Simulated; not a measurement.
# Stack of 2H-CrTe2 under F-SiSi-F chair, unshifted in a perpendicular field, part 2 of 4

Wanted: the out-of-plane response of the stack of 2H-CrTe2 under F-SiSi-F chair, unshifted. A positive field points along +c.

Plane-wave DFT, PBE-D3(BJ), built-in PAW (the session's first sound run).

So far. Step 2 (Relaxing the slab): The lattice constant a goes from 3.676 to 3.667 Å.

**3. Atoms held, field 0, start network**

A sawtooth potential applies the field, turning back in the middle of the vacuum. With the dipole correction the typed value is the field outside the slab. The induced dipole is small, so the SCF threshold is tight.

The cell differs from the one that the last finished run ended in (c 51.555 → 28.051 Å).

The input, input.yaml:

```yaml
crystal:
  lattice:
    - [3.6666396229, 0.0, 0.0]
    - [-1.8333198115, 3.17540306, 0.0]
    - [0.0, 0.0, 28.0513468454]
  atoms:
    - { symbol: Te, position: [0.3333333333, 0.6666666667, 0.3208402095] }
    - { symbol: Cr, position: [0.0, 0.0, 0.379528974] }
    - { symbol: Te, position: [0.3333333333, 0.6666666667, 0.4377482035] }
    - { symbol: F, position: [0.6666666667, 0.3333333333, 0.5340740716] }
    - { symbol: Si, position: [0.6666666667, 0.3333333333, 0.5922757722] }
    - { symbol: Si, position: [0.3333333333, 0.6666666667, 0.6214164478] }
    - { symbol: F, position: [0.3333333333, 0.6666666667, 0.6791597905] }
kpoints:
  mp_grid: { grid: [18, 18, 1] }
  band_path:
    path: [[0, 0, 0], [0.5, 0, 0], [0.33333333, 0.33333333, 0], [0, 0, 0]]
    npoints: 16
hamiltonian:
  xc: pbe
  dispersion: d3bj
scf:
  occupations: { method: fermi_dirac, width: 0.05 }
  convergence: { dr2_threshold: 1.0e-10 }
efield:
  axis: 3
  dipole_correction: true
  ramp_position: 0.97
  ramp_width: 0.06
  amplitude: 0
output:
  dos: { projected: true, e_range: [-6, 5] }
  bader: true
  write_potential: true
  write_density: true
  volumetric_format: npy
  elf: true
```

Command:

```console
dft run input.yaml --threads 4 --pin off --max-ram 6144MiB --backend cpu --events-out ev --progress --plain --runs-dir out
```

Numbers of over 12 decimals in the logs are rounded to 6 here.

Output:

```text
[...]
Crystal: 7 atoms, lattice volume = 326.603 Å³
Basis set: ecut = 420 eV, 6345 PW (Γ)
Bands: 41, of which v1, the nominal top of the filled ones, is band 34 counted from 1 (33 counted from 0)
Symmetry: 6 space group operations
[...]
k-points: 37 of 324 (time reversal used)
[...]
SCF iter   1: F=—  HF=-20228.751126 eV  |F-HF|=—  |Δ(HF+E_count)|=         —  Δρ=3.43e-3  dr2=2.77e-1  ethr=1.77e-3  p=-0.074 e·Å  D=-4.10e-2 V/Å  ΔV_dip=1.15 eV  dr2_dipole=8.94e-2  V_vac-E_F(+/−)=5.74/4.59 eV  ⟨swp⟩=12.2  Hψ=7960  notcnv=0  defer=3
efield: sawtooth ramp at fractional position 0.9700 (set: `efield.ramp_position`, or a place that a band, a saddle search or an elastic batch's reference lends), width 0.0600; the density the first Hamiltonian is built on has a dipole p = -0.074 e·Å; the dipole correction subtracts the counter field D = -4.10e-2 V/Å, which shifts the + side's vacuum level by +1.15 eV against the − side's; the planar-averaged density in the ramp window peaks in size at 9.3e-6 e/Å³
[...]
SCF iter   2: F=—  HF=-20228.854452 eV  |F-HF|=—  |Δ(HF+E_count)|=   1.03e-1  Δρ=8.75e-3  dr2=1.36e0  ethr=4.07e-4  p=-0.015 e·Å  D=-8.53e-3 V/Å  ΔV_dip=0.24 eV  dr2_dipole=2.59e-1  V_vac-E_F(+/−)=5.96/5.72 eV  ⟨swp⟩=4.2  Hψ=2992  notcnv=0  defer=21  recentre
[...]
SCF iter  15: F=-20228.737804 eV  HF=-20228.737804 eV  |F-HF|=1.78e-10  |Δ(HF+E_count)|=  1.82e-10  Δρ=1.08e-7  dr2=5.06e-11  ethr=1.00e-12  p=-0.075 e·Å  D=-4.13e-2 V/Å  ΔV_dip=1.16 eV  dr2_dipole=4.44e-12  V_vac-E_F(+/−)=6.00/4.85 eV  ⟨swp⟩=7.2  Hψ=4298  notcnv=0
SCF 1 converged in 15 iterations: F = -20228.737804 eV  dr2 = 5.06e-11
[...]
NSCF: frozen V_eff on 49 k-points
efield: sawtooth ramp at fractional position 0.9700 (kept from the solve that this one continues, or follows in the run), width 0.0600; the density the first Hamiltonian is built on has a dipole p = -0.075 e·Å; the dipole correction subtracts the counter field D = -4.13e-2 V/Å, which shifts the + side's vacuum level by +1.16 eV against the − side's; the planar-averaged density in the ramp window peaks in size at 2.5e-6 e/Å³
[...]
SCF converged after 15 iterations
Free energy (F): -20228.737804 eV
[...]
Internal energy: -20228.734422 eV  (E = F + TS)
E sigma→0 (E₀):  -20228.736113 eV
Entropy (-TS):   -0.003382 eV (-0.483 meV/atom)
Fermi energy:    0.319338 eV
Dipole field:    D = -0.041299 V/Å  (p = -0.074541 e·Å, saw-weighted, corrected)
Work function:   Φ+ = 6.0043 eV   Φ− = 4.8459 eV
Levels:          The Fermi level and band energies are counted from a zero that moves with the ramp; work functions are not
[...]
--- Band table (eV; the first three rows and the last of 37) ---
  k-point 0: bands = [... 30 lower, -0.5961, 0.0499, 0.1832, 0.1832, 0.3868, 2.7183, 2.7183, 2.7624, ... 3 higher]
  k-point 1: bands = [... 30 lower, -0.5065, -0.2059, 0.1014, 0.1576, 0.4644, 2.5033, 2.5721, 2.6369, ... 3 higher]
  k-point 2: bands = [... 30 lower, -0.7405, -0.3782, -0.1062, 0.1450, 0.5664, 2.0535, 2.1687, 2.4047, ... 3 higher]
  k-point 36: bands = [... 30 lower, -2.6571, -2.5886, -0.7509, 0.0678, 0.4664, 1.3335, 1.6695, 2.9569, ... 3 higher]
--- Bader charges: 7 sites ---
  site symbol  charge [e]  shift [e]
     0     Te     -0.3609     0.0007
     1     Cr      0.7236     0.0014
     2     Te     -0.2863     0.0007
     3      F     -0.8756     0.0022
     4     Si      0.7392     0.0119
     5     Si      0.8981     0.0166
     6      F     -0.8381     0.0025
  estimated error of the sums over rays = 6.6e-4 e
```

It took 45 s on 4 threads of Intel Xeon Platinum 8375C at 2.90GHz (Ice Lake), shared host; peak memory 1 GiB; 3 min of CPU time.

Reading the cycles: dr2 is the Hartree energy of the density residual (eV), the measure of convergence; HF is the Harris–Foulkes estimate of the energy, which meets the free energy F at convergence.

This step gave:

| Quantity | Value |
| --- | --- |
| energy at zero smearing | -20228.7361 eV |
| dipole along the normal | -0.07454 e·Å |
| gap along the path | 0.2037 eV |
| smallest direct gap along the path | 0.2037 eV |
| step between the vacuum levels | 1.158 eV |
| ionisation energy, upper face | 6.141 eV |
| electron affinity, upper face | 5.937 eV |
| ionisation energy, lower face | 4.982 eV |
| gap, the smaller of path and mesh | 0.2037 eV |

Running mean over a fixed 2.8 Å (it still follows the layers) of the planar mean; the ramp of the sawtooth is left out. The electron's electrostatic potential energy less the Fermi level by z:

```csv
z (Å),electron's electrostatic potential energy less the Fermi level (eV)
4,4.85
5,4.84
6,4.75
7,3.48
8,1.39
9,-1.92
10,-4.21
11,-4.61
12,-2.96
13,0.566
14,1.11
15,0.240
16,-5.26
17,-7.11
18,-5.31
19,0.639
20,3.89
21,5.87
22,6.00
23,6.00
24,6.00
```

The density of states has structure finer than the step of the table below, so its rows give means over 0.25 eV, whole bins alone (the curve runs from -6 to 2.05 eV). Peaks (eV: height): -5.750: 13.2, -5.700: 28.9, -3.190: 8.88, -0.980: 14.9, -0.510: 8.86, 0.750: 13.5, 1.470: 8.24.

Density of states against energy, zero at the Fermi level of the run, which the smearing sets inside the gap; means over each step:

energy (eV), density of states (states/eV a cell) and a bar:
```
    -5.75       11.4 ##############################
    -5.50        2.7 #######
    -5.25        0.9 ##
    -5.00        1.6 ####
    -4.75        3.1 ########
    -4.50        3.1 ########
    -4.25        2.2 ######
    -4.00        3.5 #########
    -3.75        2.6 #######
    -3.50        3.4 #########
    -3.25        5.3 ##############
    -3.00        2.6 #######
    -2.75        2.6 #######
    -2.50        2.8 #######
    -2.25        3.3 #########
    -2.00        4.2 ###########
    -1.75        4.6 ############
    -1.50        4.9 #############
    -1.25        2.9 #######
    -1.00        5.6 ###############
    -0.75        4.1 ###########
    -0.50        6.4 #################
    -0.25        2.5 ######
     0.00        0.0 
     0.25        2.4 ######
     0.50        4.3 ###########
     0.75        6.1 ################
     1.00        2.6 #######
     1.25        2.6 #######
     1.50        5.5 ##############
     1.75        3.0 ########
```

Projected DOS per atom over height of the atomic layer and energy from the Fermi level. Layers: Te Cr Te F Si Si F from below.

Ten even steps from '0' (0.0 states/eV) to '9' (5.8 states/eV), each cell a mean:
```
0100000
1310000
0100000
1500000
0400000
0000000
0400000
1410000
1210000
1210000
1310000
1110000
1010000
1010000
2120000
1010000
1010000
1010000
1000001
0000000
0001002
0003019
```
Columns: height of the atomic layer (Å) from 9 to 19.1 (not evenly spaced); rows upwards: energy from the Fermi level (eV) from -5.96 to 2.05.

Electronic bands along the path, in eV, zero at the Fermi level of the run, which the smearing sets inside the gap:

```csv
point,band 31,band 32,band 33,band 34,band 35,band 36,band 37,band 38
Γ,-0.92,-0.27,-0.14,-0.14,0.07,2.40,2.40,2.44
halfway,-1.39,-1.07,-0.78,-0.46,0.70,0.96,1.26,1.51
M,-1.63,-1.05,-0.98,-0.62,0.40,0.50,1.37,2.42
halfway,-2.41,-2.37,-1.01,-0.40,0.31,0.77,1.70,2.51
K,-2.98,-2.91,-1.07,-0.25,0.15,1.01,1.35,2.64
halfway,-1.89,-1.70,-0.65,-0.50,0.78,0.86,1.07,1.45
Γ,-0.92,-0.27,-0.14,-0.14,0.07,2.40,2.40,2.44
```

Valence density in the ca plane at fractional y = 0.667, with atoms of Te and Si and F within 0.2 Å of it. It is the smooth field of the valence electrons, not physical close to the nuclei.

Ten steps, logarithmic in the rise over the least value, from '0' (0 e/Å³) to '9' (15 e/Å³), each cell a mean:
```
00000000000000000011111111111110000011111222
00000000000000000001111121111110000111111221
00000000000000000011121111112111000011111222
00000000000000000123332211223322100000011222
00000000000000001245643212245653100000011232
00000000000000001368974212358974210000001221
00000000000000002379984222369985210000001210
00000000000000001358873212358874210000001222
00000000000000001235543212235543100000011232
00000000000000000122222211222221100000011222
```
Columns run along c (16.0 Å, from fractional 0.06 to 0.64 of the cell), rows up along a (3.7 Å). Atoms in or near the plane, at fractional coordinates: Te at (0.32, 0.33), Te at (0.44, 0.33), Si at (0.62, 0.33).

ELF in the ca plane at fractional y = 0.667, with atoms of Te and Si and F within 0.2 Å of it. It is the smooth field of the valence electrons, not physical close to the nuclei.

Values, 6 rows by 16 columns, each cell a mean:
```
0.18 0.33 0.15 0.15 0.33 0.15 0.10 0.34 0.32 0.68 0.17 0.03 0.01 0.00 0.00 0.00
0.34 0.44 0.22 0.22 0.44 0.29 0.09 0.27 0.35 0.76 0.21 0.11 0.04 0.00 0.00 0.00
0.66 0.44 0.44 0.44 0.44 0.64 0.17 0.05 0.39 0.79 0.36 0.64 0.27 0.01 0.00 0.00
0.53 0.09 0.38 0.38 0.08 0.54 0.40 0.01 0.24 0.36 0.49 0.71 0.46 0.02 0.00 0.00
0.58 0.17 0.40 0.40 0.17 0.58 0.35 0.01 0.29 0.47 0.45 0.76 0.42 0.01 0.00 0.00
0.64 0.53 0.40 0.41 0.53 0.60 0.10 0.09 0.41 0.85 0.32 0.47 0.19 0.01 0.00 0.00
```
Columns run along c (16.0 Å, from fractional 0.28 to 0.85 of the cell), rows up along a (3.7 Å). Atoms in or near the plane, at fractional coordinates: Te at (0.32, 0.33), Te at (0.44, 0.33), Si at (0.62, 0.33), F at (0.68, 0.33).

Electrostatic potential energy in the ca plane at fractional y = 0.667, with atoms of Te and Si and F within 0.2 Å of it. With pseudopotentials it is smooth inside the atoms' cores, unlike the true potential.

Ten even steps from '0' (-39 eV) to '9' (14 eV), each cell a mean:
```
88888888777776677777788888877666777788888888
88888888877776667777888888877666777788888888
88888887777777677777788888877666777788888888
88888877555677776555678888877776666778888888
88888875455467775455467888887764224665688888
88888764799557763799547888887751001410178888
88888764999647763999747888887750000200068888
88888764799457764699557888887752001420278888
88888875444467775444467888887765335676788888
88888877656677777656678888877776667778888888
```
Columns run along c (16.0 Å, from fractional 0.20 to 0.77 of the cell; values clipped at the 3rd and 97th percentile), rows up along a (3.7 Å). Atoms in or near the plane, at fractional coordinates: Te at (0.32, 0.33), Te at (0.44, 0.33), Si at (0.62, 0.33), F at (0.68, 0.33).

The gap is 0.20 eV, with the valence edge 6.14 eV and the conduction edge 5.94 eV under the upper vacuum level. Spin-orbit coupling, left out in this run, matters for the bands of elements this heavy.

**4. Single point, field 0.03 V/Å**

input.yaml, as its differences from that of step 3:

```diff
@@ -29,6 +29,4 @@
   ramp_width: 0.06
-  amplitude: 0
+  amplitude: 0.03
 output:
-  dos: { projected: true, e_range: [-6, 5] }
-  bader: true
   write_potential: true
@@ -36,2 +34 @@
   volumetric_format: npy
-  elf: true
```

Output:

```text
[...]
Crystal: 7 atoms, lattice volume = 326.603 Å³
Basis set: ecut = 420 eV, 6345 PW (Γ)
Bands: 41, of which v1, the nominal top of the filled ones, is band 34 counted from 1 (33 counted from 0)
Symmetry: 6 space group operations
[...]
k-points: 37 of 324 (time reversal used)
[...]
k-point 0: bands = [... 30 lower, -0.6144, 0.0369, 0.1738, 0.1738, 0.3725, 2.6985, 2.6985, 2.7446, ... 3 higher]
  k-point 1: bands = [... 30 lower, -0.5247, -0.2160, 0.0920, 0.1420, 0.4533, 2.4836, 2.5541, 2.6178, ... 3 higher]
  k-point 2: bands = [... 30 lower, -0.7589, -0.3977, -0.1155, 0.1275, 0.5573, 2.0337, 2.1506, 2.3858, ... 3 higher]
  k-point 36: bands = [... 30 lower, -2.6767, -2.6075, -0.7700, 0.0493, 0.4482, 1.3149, 1.6506, 2.9374, ... 3 higher]
[key lines of the parts left out:]
SCF converged after 16 iterations
Free energy (F): -20228.735885 eV
Fermi energy:    0.304041 eV
Dipole field:    D = -0.029579 V/Å  (p = -0.053387 e·Å, saw-weighted, corrected)
```

The job ended after 24 s (4 threads; peak memory 1 GiB; 93 s of CPU time).

The dipole is -0.0534 e·Å, 0.0212 e·Å from its value without field, and the gap 0.199 eV.

**5. Atoms held, field -0.03 V/Å**

input.yaml, as its differences from that of step 4:

```diff
@@ -29,3 +29,3 @@
   ramp_width: 0.06
-  amplitude: 0.03
+  amplitude: -0.03
 output:
```

Output:

```text
[...]
Crystal: 7 atoms, lattice volume = 326.603 Å³
Basis set: ecut = 420 eV, 6345 PW (Γ)
Bands: 41, of which v1, the nominal top of the filled ones, is band 34 counted from 1 (33 counted from 0)
Symmetry: 6 space group operations
[...]
k-points: 37 of 324 (time reversal used)
[...]
k-point 0: bands = [... 30 lower, -0.5779, 0.0627, 0.1925, 0.1925, 0.4011, 2.7378, 2.7378, 2.7801, ... 3 higher]
  k-point 1: bands = [... 30 lower, -0.4884, -0.1957, 0.1107, 0.1731, 0.4756, 2.5229, 2.5900, 2.6559, ... 3 higher]
  k-point 2: bands = [... 30 lower, -0.7224, -0.3589, -0.0970, 0.1624, 0.5756, 2.0732, 2.1866, 2.4234, ... 3 higher]
  k-point 36: bands = [... 30 lower, -2.6378, -2.5698, -0.7318, 0.0861, 0.4844, 1.3521, 1.6882, 2.9762, ... 3 higher]
[key lines of the parts left out:]
SCF converged after 16 iterations
Free energy (F): -20228.740357 eV
Fermi energy:    0.334528 eV
Dipole field:    D = -0.053022 V/Å  (p = -0.095700 e·Å, saw-weighted, corrected)
```

Wall time 21 s (4 threads); peak memory 1 GiB; 82 s of CPU time.

The dipole is -0.0957 e·Å, -0.0212 e·Å from its value without field, and the gap 0.209 eV.

**6. Atoms held, field 0.15 V/Å**

input.yaml, as its differences from that of step 5:

```diff
@@ -27,5 +27,5 @@
   dipole_correction: true
-  ramp_position: 0.97
-  ramp_width: 0.06
-  amplitude: -0.03
+  ramp_position: 0.9383
+  ramp_width: 0.0945
+  amplitude: 0.15
 output:
```

Output:

```text
[...]
Crystal: 7 atoms, lattice volume = 326.603 Å³
Basis set: ecut = 420 eV, 6345 PW (Γ)
Bands: 41, of which v1, the nominal top of the filled ones, is band 34 counted from 1 (33 counted from 0)
Symmetry: 6 space group operations
[...]
k-points: 37 of 324 (time reversal used)
[...]
k-point 0: bands = [... 30 lower, -0.6353, 0.0369, 0.1903, 0.1903, 0.3697, 2.6717, 2.6717, 2.7256, ... 3 higher]
  k-point 1: bands = [... 30 lower, -0.5461, -0.2023, 0.1086, 0.1311, 0.4632, 2.4564, 2.5346, 2.5935, ... 3 higher]
  k-point 2: bands = [... 30 lower, -0.7800, -0.4236, -0.0988, 0.1094, 0.5747, 2.0062, 2.1307, 2.3625, ... 3 higher]
  k-point 36: bands = [... 30 lower, -2.7026, -2.6306, -0.7944, 0.0275, 0.4278, 1.2924, 1.6272, 2.9117, ... 3 higher]
[key lines of the parts left out:]
SCF converged after 15 iterations
Free energy (F): -20228.734554 eV
Fermi energy:    0.295629 eV
Dipole field:    D = 0.017278 V/Å  (p = 0.031185 e·Å, saw-weighted, corrected)
```

Run time: 19 s. Hardware: 4 threads; peak memory 1 GiB; 74 s of CPU time.

The dipole is 0.0312 e·Å, 0.106 e·Å from its value without field, and the gap 0.179 eV.

**7. Single point, field 0.25 V/Å**

input.yaml, as its differences from that of step 6:

```diff
@@ -29,3 +29,3 @@
   ramp_width: 0.0945
-  amplitude: 0.15
+  amplitude: 0.25
 output:
```

Output:

```text
[...]
Crystal: 7 atoms, lattice volume = 326.603 Å³
Basis set: ecut = 420 eV, 6345 PW (Γ)
Bands: 41, of which v1, the nominal top of the filled ones, is band 34 counted from 1 (33 counted from 0)
Symmetry: 6 space group operations
[...]
k-points: 37 of 324 (time reversal used)
[...]
k-point 0: bands = [... 30 lower, -0.6747, 0.0142, 0.1836, 0.1836, 0.3482, 2.6273, 2.6273, 2.6881, ... 3 higher]
  k-point 1: bands = [... 30 lower, -0.5864, -0.2112, 0.0996, 0.1019, 0.4521, 2.4117, 2.4967, 2.5511, ... 3 higher]
  k-point 2: bands = [... 30 lower, -0.8194, -0.4674, -0.1053, 0.0725, 0.5692, 1.9612, 2.0924, 2.3212, ... 3 higher]
  k-point 36: bands = [... 30 lower, -2.7460, -2.6717, -0.8366, -0.0125, 0.3889, 1.2518, 1.5859, 2.8685, ... 3 higher]
[key lines of the parts left out:]
SCF converged after 17 iterations
Free energy (F): -20228.741195 eV
Fermi energy:    0.267549 eV
Dipole field:    D = 0.056315 V/Å  (p = 0.101645 e·Å, saw-weighted, corrected)
```

It took 20 s on 4 threads; peak memory 1 GiB; 77 s of CPU time.

The dipole is 0.102 e·Å, 0.176 e·Å from its value without field, and the gap 0.165 eV.

**8. Single point, field -0.25 V/Å**

input.yaml, as its differences from that of step 7:

```diff
@@ -29,4 +29,6 @@
   ramp_width: 0.0945
-  amplitude: 0.25
+  amplitude: -0.25
 output:
+  dos: { projected: true, e_range: [-6, 5] }
+  bader: true
   write_potential: true
@@ -34 +36,2 @@
   volumetric_format: npy
+  elf: true
```

Output:

```text
[...]
Crystal: 7 atoms, lattice volume = 326.603 Å³
Basis set: ecut = 420 eV, 6345 PW (Γ)
Bands: 41, of which v1, the nominal top of the filled ones, is band 34 counted from 1 (33 counted from 0)
Symmetry: 6 space group operations
[...]
k-points: 37 of 324 (time reversal used)
[...]
k-point 36: bands = [... 30 lower, -2.5452, -2.4820, -0.6418, 0.1709, 0.5666, 1.4381, 1.7758, 3.0682, ... 3 higher]
--- Bader charges: 7 sites ---
  site symbol  charge [e]  shift [e]
     0     Te     -0.3443     0.0007
     1     Cr      0.7235     0.0014
     2     Te     -0.2878     0.0007
     3      F     -0.8759     0.0022
     4     Si      0.7588     0.0073
     5     Si      0.8703     0.0120
     6      F     -0.8445     0.0024
  estimated error of the sums over rays = 6.7e-4 e
[key lines of the parts left out:]
SCF converged after 17 iterations
Free energy (F): -20228.778494 eV
Fermi energy:    0.397366 eV
Dipole field:    D = -0.139101 V/Å  (p = -0.251067 e·Å, saw-weighted, corrected)
```

It took 41 s on 4 threads; peak memory 1 GiB.

The dipole is -0.251 e·Å, -0.177 e·Å from its value without field, and the gap 0.216 eV.

[end of part 2 of 4]

[Logs are printed without paths, hosts, clocks, repeated set-up lines and the standing remarks that a program may print on its own settings, such as how far it seeks lower states.]

[Hosts, paths, dates, database ids (printed as entryN), source tags and the programs' standing remarks are cut or masked in the printed files.]

[Maps of the electrostatic potential energy from the program leave out the sawtooth potential of an applied field or a dipole correction, so their vacuum need not be flat; planar profiles and work functions include it.]

[The density of states shown here was stored with 400 of the rows of the run's finer table, so its peaks can read low, often by over a quarter, or be missed, and its means over a window can be off by a tenth or more.]
